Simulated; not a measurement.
Rows from a G0W0 calculation on MoSSe/MoSSe (multilayer of trigonal-prismatic sheets) (G0W0 on PBE, plane waves, PAW; PAW set soft_1; 9×9×1 mesh, 200 empty bands, screening to 38 eV, PAW set soft_1 files), in eV. Spin-orbit coupling is left out.

```
row                      k  band   start       Σx  Σc at the solution      Vxc
  A  (0.111, 0.222, 0.000)    v1  -5.954  -19.365               1.765  -17.946
  B                      Γ    c1  -3.079  -13.877              -3.625  -18.497
  C                      Γ    v1  -5.139  -19.201               1.135  -18.495
  D  (0.111, 0.222, 0.000)    c1  -4.203  -13.717              -3.267  -17.875
  E  (0.111, 0.222, 0.000)    c2  -3.602  -14.637              -3.729  -19.381
  F                      Γ    v2  -5.764  -18.417               1.564  -17.123
```

Work out each quasiparticle level and how far it moved.

The quasiparticle equation reads E = start + Σx + Σc(E) − Vxc.

```
row  E (eV)  shift (eV)
  A  -5.608      +0.346
  B  -2.085      +0.994
  C  -4.709      +0.430
  D  -3.311      +0.892
  E  -2.586      +1.015
  F  -5.494      +0.270
```

The gap over the computed points goes from 0.88 eV to 1.40 eV.

Limits: not at the basis limit; coarse mesh for a sheet; no spin-orbit coupling.

Cost of the run (G0W0, PBE, MoSeS, 6 atoms, k-mesh 9×9×1, cutoff 420 eV, 200 empty bands, screening cutoff 38 eV, contour deformation): 47 s of wall time on 1 × NVIDIA H100 80GB HBM3 (shared by up to 6 runs) with 2 threads of AMD EPYC 7R13 (Zen 3), shared host.

[Paths, hosts, dates, memory and timing lines, banners, echoed tables and standing remarks are left out of the program output.]

[Logs are printed without paths, hosts, clocks, repeated set-up lines and the standing remarks that a program may print on its own settings, such as how far it seeks lower states.]

[Runs of the session that timed out or met a known fault of the program may be left out.]

[Cells called generated may have been cut or substituted from an entry of the Crystallography Open Database or the Materials Project.]

[Hosts, paths, dates, database ids (printed as entryN), source tags and the programs' standing remarks are cut or masked in the printed files.]
